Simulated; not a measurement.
**Debugging a many-body input for Bi2Te3 (quintuple layer)**

Aim: the G0W0 gap of Bi2Te3 (quintuple layer). The first input has a fault.

Main program and level: unnamed code; G0W0 on PBE, plane waves, PAW; PAW set soft_1.

### 1. Set-up

The cell holds 5 atoms: 3 Te and 2 Bi. Cell: a = 4.426 Å, b = 4.426 Å, c = 38.300 Å, α = 90.0°, β = 90.0°, γ = 120.0°. Vacuum lies along c.

The structure was relaxed with PBE. The runs that relaxed it are not among those shown. Spin-orbit coupling is left out unless a step names it. The Coulomb interaction is cut off across the vacuum.

### 2. First try

File input.yaml:

```yaml
crystal:
  lattice:
    - [4.4255494105, 0.0, 0.0]
    - [-2.2127747053, 3.8326382152, 0.0]
    - [0.0, 0.0, 38.3]
  atoms:
    - { symbol: Te, position: [0.0, 0.0, 0.5] }
    - { symbol: Bi, position: [0.3333333333, 0.6666666667, 0.5538264211] }
    - { symbol: Bi, position: [0.6666666667, 0.3333333333, 0.4461735789] }
    - { symbol: Te, position: [0.6666666667, 0.3333333333, 0.5988334388] }
    - { symbol: Te, position: [0.3333333333, 0.6666666667, 0.4011665612] }
  periodic: [true, true, false]
kpoints:
  mp_grid: { grid: [1, 1, 1] }
hamiltonian:
  xc: pbe
  pseudopotentials: { kind: paw, paw: { folder: soft_1 } }
scf:
  occupations: { method: fixed }
gw:
  n_empty_bands: 685
  ecut_chi: 60
  qp_bands: [v2, c2]
  qp_kpoints: band_edges
  screening: { model: contour_deformation }
```

Run with:

```console
$ dft run input.yaml --threads 4 --pin off --max-ram 17510MiB --backend cpu --events-out ev --progress --plain --runs-dir out
```

Numbers of over 12 decimals in the logs are rounded to 6 here.

The program printed:

```text
Engine: dft, aarch64-unknown-linux-gnu
Pseudopotentials: kind: paw
Pseudopotential: Te, paw, valence charge 16, recommended cutoff 420 eV (normal), soft_1/Te.paw
Pseudopotential: Bi, paw, valence charge 15, recommended cutoff 420 eV (normal), soft_1/Bi.paw
Functional definition: PBE
  parameter kappa = 0.804
  parameter beta = 0.066725
  exchange = pbe_x(kappa = kappa, mu = beta*pi^2/3)
  correlation = pbe_c(beta = beta)
Crystal: 5 atoms, lattice volume = 649.627 Å³
Basis set: ecut = 420 eV, 12783 PW (Γ)
Bands: 47, of which v1, the nominal top of the filled ones, is band 39 counted from 1 (38 counted from 0)
Symmetry: 12 space group operations
Space group: P-3m1 (ITA 164), of the structure as read, at distance tolerance 8.7e-5 Å
k-points: 1
Non-local potential: Te, projectors of the file, l = 0: 2, l = 1: 2, l = 2: 2, l = 3: 1
Non-local potential: Bi, projectors of the file, l = 0: 2, l = 1: 2, l = 2: 2, l = 3: 1
PAW form: soft (Blöchl's): semilocal exchange-correlation on the pseudo side does not see the compensation charge
PAW one-centre angular grid: Te, 590 points (default); XC on 64 Gauss nodes
PAW one-centre angular grid: Bi, 590 points (default); XC on 64 Gauss nodes
Initial density: superposition of atomic densities (neutral atoms: chi_scale 0, normalization atom)
Initial wavefunctions: pseudopotential atomic-orbital guess
Functional: x = pbe(κ = 0.804, μ = 0.219515), c = pbe(β = 0.066725)
SCF iter   1: F=—  HF=-45723.982188 eV  |F-HF|=—  |Δ(HF+E_count)|=         —  Δρ=2.01e-2  dr2=7.98e0  ethr=3.10e-3  ⟨swp⟩=7.0  Hψ=173  notcnv=0  defer=5
preconditioner: auto → Resta (q_TF=auto, 1.916 Å⁻¹)  ε∞=2.2  [insulator: Δε(μ)=1.572 eV  Ē_g=7.007 eV  n_scr=100 (ndim 8)  ℏωp=7.7 eV  f_vac=0.702  ε∞_Penn≈2.2  vacuum switching on, ρ_ref=3.6e-3 e/Å³]
SCF iter   2: F=—  HF=-45724.240356 eV  |F-HF|=—  |Δ(HF+E_count)|=   2.58e-1  Δρ=1.88e-2  dr2=2.33e1  ethr=3.10e-3  ⟨swp⟩=5.0  Hψ=122  notcnv=0  defer=2  recentre
SCF iter   3: F=—  HF=-45723.240679 eV  |F-HF|=—  |Δ(HF+E_count)|=    1.00e0  Δρ=1.27e-2  dr2=4.84e0  ethr=3.10e-3  ⟨swp⟩=4.0  Hψ=89  notcnv=0  defer=5
SCF iter   4: F=—  HF=-45722.825564 eV  |F-HF|=—  |Δ(HF+E_count)|=   4.15e-1  Δρ=4.35e-3  dr2=2.64e-1  ethr=3.10e-3  ⟨swp⟩=3.0  Hψ=64  notcnv=0  defer=5
SCF iter   5: F=—  HF=-45722.886864 eV  |F-HF|=—  |Δ(HF+E_count)|=   6.13e-2  Δρ=2.28e-3  dr2=2.73e-1  ethr=3.39e-4  ⟨swp⟩=3.0  Hψ=74  notcnv=0  defer=6
SCF iter   6: F=—  HF=-45722.869625 eV  |F-HF|=—  |Δ(HF+E_count)|=   1.72e-2  Δρ=6.12e-4  dr2=1.23e-2  ethr=3.39e-4  ⟨swp⟩=2.0  Hψ=48  notcnv=0  defer=5
SCF iter   7: F=—  HF=-45722.870496 eV  |F-HF|=—  |Δ(HF+E_count)|=   8.72e-4  Δρ=1.58e-4  dr2=2.99e-4  ethr=1.57e-5  ⟨swp⟩=3.0  Hψ=81  notcnv=0  defer=5
SCF iter   8: F=—  HF=-45722.870583 eV  |F-HF|=—  |Δ(HF+E_count)|=   8.69e-5  Δρ=6.54e-5  dr2=2.67e-4  ethr=3.84e-7  ⟨swp⟩=4.0  Hψ=99  notcnv=0  defer=5
SCF iter   9: F=—  HF=-45722.870583 eV  |F-HF|=—  |Δ(HF+E_count)|=   1.07e-7  Δρ=2.08e-5  dr2=2.20e-5  ethr=3.43e-7  ⟨swp⟩=2.0  Hψ=53  notcnv=0  defer=5
SCF iter  10: F=—  HF=-45722.870585 eV  |F-HF|=—  |Δ(HF+E_count)|=   2.08e-6  Δρ=7.04e-6  dr2=2.18e-6  ethr=2.82e-8  ⟨swp⟩=3.0  Hψ=64  notcnv=0  defer=5
SCF iter  11: F=—  HF=-45722.870585 eV  |F-HF|=—  |Δ(HF+E_count)|=   2.06e-8  Δρ=1.99e-6  dr2=1.13e-7  ethr=2.80e-9  ⟨swp⟩=3.0  Hψ=70  notcnv=0  defer=5
SCF iter  12: F=-45722.870585 eV  HF=-45722.870585 eV  |F-HF|=4.50e-8  |Δ(HF+E_count)|=  7.49e-10  Δρ=9.80e-7  dr2=4.76e-8  ethr=1.28e-10  ⟨swp⟩=25.0  Hψ=265  notcnv=0
SCF 1 converged in 12 iterations: F = -45722.870585 eV  dr2 = 4.76e-8
[...]
NSCF: frozen V_eff on 1 k-points
G₀W₀ screening: q 1/1
G₀W₀ self-energy: k 1/1
NSCF: frozen V_eff on 1 k-points
NSCF: frozen V_eff on 1 k-points
[...]
SCF converged after 12 iterations
Free energy (F): -45722.870585 eV
Harris-Foulkes:  -45722.870585 eV  (|F-HF|=4.50e-8)
Internal energy: -45722.870585 eV  (E = F + TS)
E sigma→0 (E₀):  -45722.870585 eV
Fermi energy:    -6.330750 eV
--- Per-component energies (eV) ---
  E_band       = -2097.271209
  E_kinetic    = 1049.689031
  E_local      = -214395.846949  (includes V_loc(G=0)·N_el)
  E_nonlocal   = 1022.761148
  E_hartree    = 106292.915099
  E_xc         = -674.301760
  E_vxc        = -572.063111  (∫ρ·V_xc dr)
  E_paw        = -35345.600088  (= ΣΔE_a)
  E_vpaw       = -1787.597308  (= ΣTr[D̂ρ^β])
  E_aug_tail   = 0.000673  (compensation charges beyond the density's cutoff)
  E_ewald      = 96327.512260
  E_smearing   = -0.000000  (= −TS)
  E_closure    = 0.000000  (closes the sum)
  Σ components = -45722.870585   (vs F -45722.870585, Δ=0.00e0)
--- Band table (eV) ---
  k-point 0: bands = [... 35 lower, -6.6517, -6.3645, -6.3308, -6.3308, -5.0965, -4.5699, -4.5699, -3.7962, ... 4 higher]
--- G₀W₀: contour deformation, 7 samples at zero and on the imaginary axis and 1 off it, 1 q-point, 685 empty bands' worth ---
  eigenvalues of the whole cell's RPA ε∞ on this k-mesh (on a slab, of 1 + 4πα/V) = 1.2618, 36.6008, 36.6008; static W/v taken at q = 0 is -0.000696
  gw.qp_kpoints: band_edges: 1 of 1 stored k-point solved, in 1 pass; an edge of the gap read off the rows below is read off those points alone
    ik  band        ε_KS         Σx   Σc(E_QP)       V_xc       Z   E_QP_lin       E_QP  E_QP is
     0    38     -6.3308   -13.1521     1.8196   -13.6899  0.6906    -4.0529    -3.9734  root
     0    39     -6.3308   -13.1521     1.8196   -13.6899  0.6906    -4.0529    -3.9734  root
     0    40     -5.0965   -11.6599    -3.2541   -12.3963  0.7107    -7.6283    -7.6141  root
     0    41     -4.5699   -12.0491    -3.2498   -12.9452  0.7039    -6.8666    -6.9237  root
```

Elapsed: 50 s, on 4 threads of Arm Neoverse V1, shared host; peak memory 1.9 GiB; 3.1 min of CPU time.

Q: What is the fault?

The run ended normally, though the input holds a fault or crude settings.

The fault: one k-point. One point can't sample the density or the screening of a small cell, and the band edges may lie elsewhere in the zone.

It printed a gap of -3.64 eV, which is an artefact of the settings.

### 3. A better input

Now the one-shot GW correction: screening in the RPA, then the self-energy of the levels asked for. This step takes PAW set soft_1 files.

input.yaml: that of step 2 with these lines changed.

```diff
@@ -13,3 +13,3 @@
 kpoints:
-  mp_grid: { grid: [1, 1, 1] }
+  mp_grid: { grid: [6, 6, 1] }
 hamiltonian:
@@ -19,5 +19,6 @@
   occupations: { method: fixed }
+  convergence: { dr2_threshold: 1.0e-10 }
 gw:
-  n_empty_bands: 685
-  ecut_chi: 60
+  n_empty_bands: 773
+  ecut_chi: 65.0
   qp_bands: [v2, c2]
```

The program printed:

```text
[...]
Crystal: 5 atoms, lattice volume = 649.627 Å³
Basis set: ecut = 420 eV, 12783 PW (Γ)
Bands: 47, of which v1, the nominal top of the filled ones, is band 39 counted from 1 (38 counted from 0)
[... 1 set-up line as in the run before ...]
[...]
k-points: 7 of 36
[...]
iter 1 solved again at ethr=2.25e-3 eV; its pass at ethr=3.10e-3 eV (dr2=1.76e0 eV) is discarded
[...]
SCF iter  12: F=-45739.791201 eV  HF=-45739.791201 eV  |F-HF|=1.09e-10  |Δ(HF+E_count)|=  1.38e-10  Δρ=5.06e-8  dr2=1.55e-11  ethr=1.00e-12  ⟨swp⟩=24.1  Hψ=2385  notcnv=0
SCF 1 converged in 12 iterations: F = -45739.791201 eV  dr2 = 1.55e-11
[...]
NSCF: frozen V_eff on 7 k-points
G₀W₀ screening: q 1/7
[... further progress lines ...]
SCF converged after 12 iterations
Free energy (F): -45739.791201 eV
[...]
Internal energy: -45739.791201 eV  (E = F + TS)
E sigma→0 (E₀):  -45739.791201 eV
[...]
0    38     -5.7186   -15.1736     1.2063   -13.7004  0.7068    -5.9882    -5.9855  root
     0    39     -5.7186   -15.1736     1.2063   -13.7004  0.7068    -5.9882    -5.9855  root
     0    40     -4.4857    -9.4967    -2.8896   -12.5951  0.7387    -4.2756    -4.2769  root
     0    41     -3.8528   -10.1502    -2.6871   -13.0360  0.7228    -3.6529    -3.6541  root
     1    38     -5.6630   -15.2553     1.2353   -13.7622  0.7062    -5.9232    -5.9208  root
     1    39     -5.4778   -15.0019     0.9909   -13.7976  0.7074    -5.6930    -5.6913  root
     1    40     -4.0213    -9.7757    -2.8588   -12.8466  0.7307    -3.8078    -3.8092  root
     1    41     -3.5127   -10.3144    -2.8178   -13.3551  0.7183    -3.2882    -3.2899  root
[...]
6    38     -5.8173   -14.8437     1.2053   -13.3859  0.7026    -6.0723    -6.0698  root
     6    39     -5.8173   -14.8437     1.2053   -13.3859  0.7026    -6.0723    -6.0698  root
     6    40     -3.4477    -9.1239    -3.0311   -12.3523  0.7216    -3.2492    -3.2505  root
     6    41     -2.8642    -9.9384    -3.1999   -13.3866  0.7063    -2.6134    -2.6159  root
[key lines of the parts left out:]
Fermi energy:    -5.477839 eV
```

It took 16 min on 4 threads; peak memory 7.9 GiB; 62 min of CPU time.

This step gave:

| Item | Value |
| --- | --- |
| bands summed | 812 |
| plane waves in the screening matrix | 741 |
| q-points in the mesh | 36 |
| G0W0 gap on the mesh | 1.414 eV |
| k of the valence top | 0, 0.1667, 0 |
| k of the conduction bottom | 0, 0, 0 |
| starting gap on the mesh | 0.9921 eV |
| Z at the valence top | 0.7074 |
| Z at the conduction bottom | 0.7387 |
| least direct G0W0 gap on the computed points | 1.709 eV |

The gap on the mesh goes from 0.99 eV to 1.41 eV, a correction of +0.42 eV. Between the two edge states, bare exchange in place of the xc potential would open the gap by 4.30 eV, and correlation takes back 3.88 eV.

### 4. What came out

| Item | Value |
| --- | --- |
| first try | converged after 50 s |
| better run | G0W0 gap on the mesh 1.41 eV (6×6×1 mesh, 773 empty bands, screening to 65 eV, PAW set soft_1 files) |

In words: The second run differs in: mesh, empty bands and screening cutoff (eV). Bands and cutoff are finite, so the gap is not at the basis limit. The miss can reach some tenths of an eV and take either sign; the mesh is an error of its own. Where an edge is built on 6p states of lead, bismuth or thallium, scalar-relativistic gaps usually stand too wide, by a few tenths to over one eV. The mesh in the plane is coarse for a sheet; gap and any exciton binding can still move on denser ones. The many-body steps are scalar-relativistic: spin-orbit coupling is not in them.

[Paths, hosts, dates, memory and timing lines, banners, echoed tables and standing remarks are left out of the program output.]

[Logs are printed without paths, hosts, clocks, repeated set-up lines and the standing remarks that a program may print on its own settings, such as how far it seeks lower states.]

[Runs of the session that timed out or met a known fault of the program may be left out.]

[Cells called generated may have been cut or substituted from an entry of the Crystallography Open Database or the Materials Project.]

[Hosts, paths, dates, database ids (printed as entryN), source tags and the programs' standing remarks are cut or masked in the printed files.]
